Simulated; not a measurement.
Some values are withheld and marked by numbers in brackets.

TePtSe monolayer, Janus: from the cell to its phonons. The cell holds 3 atoms: 1 Pt, 1 Se and 1 Te. Its edges and angles: a = 3.841 Å, b = 3.841 Å, c = 30.000 Å, α = 90.0°, β = 90.0°, γ = 120.0°. Vacuum lies along c. The calculation used DFT PBEsol, scalar-relativistic, plane waves, PAW, with cutoff 420 eV, 9×9×1 k-mesh, 3×3×1 q-mesh, fixed occupations in one of its runs. The space group after relaxation (within 0.01 Å) is P3m1 and the area per atom is 4.26 Å². The gap on the k-mesh is 1.02 eV. The highest optical mode at the zone centre (no LO-TO term) is 209 cm⁻¹, the lowest optical zone-centre mode is [1] and the largest Born charge (third of the trace) is 1.19 e. The lowest mode on the q mesh (acoustic modes at Γ apart) is 47.0 cm⁻¹ and the highest frequency on the path or at a solved wavevector is 210 cm⁻¹. The imaginary modes on the 3×3×1 q mesh are none. It took 5 runs, 17 min in all on 8 threads of Arm Neoverse V1, shared host (the runs of this entry). Values taken over the cell's volume include its vacuum. The program's warnings: phonon interpolation lacks quadrupole term and vibrations at or below zero. In a sheet or slab the interpolated bending branch near Γ is rough, since the rotational sum rule isn't imposed. The program warns that the interpolation holds no quadrupole term, so branches close to Γ can be off in this crystal. Spin-orbit coupling is left out, which can matter for the heavy elements here. The starting cell was built on a prototype and not taken from a measurement. These are harmonic frequencies at zero temperature: anharmonic shifts, linewidths and thermal expansion are left out.

Fill in the bracketed values.

[1] lowest optical zone-centre mode (TePtSe monolayer, Janus): 152 cm⁻¹. Without the field, the optical modes at Γ span 152 to 209 cm⁻¹.

[Hosts, paths, dates, database ids (printed as entryN), source tags and the programs' standing remarks are cut or masked in the printed files.]
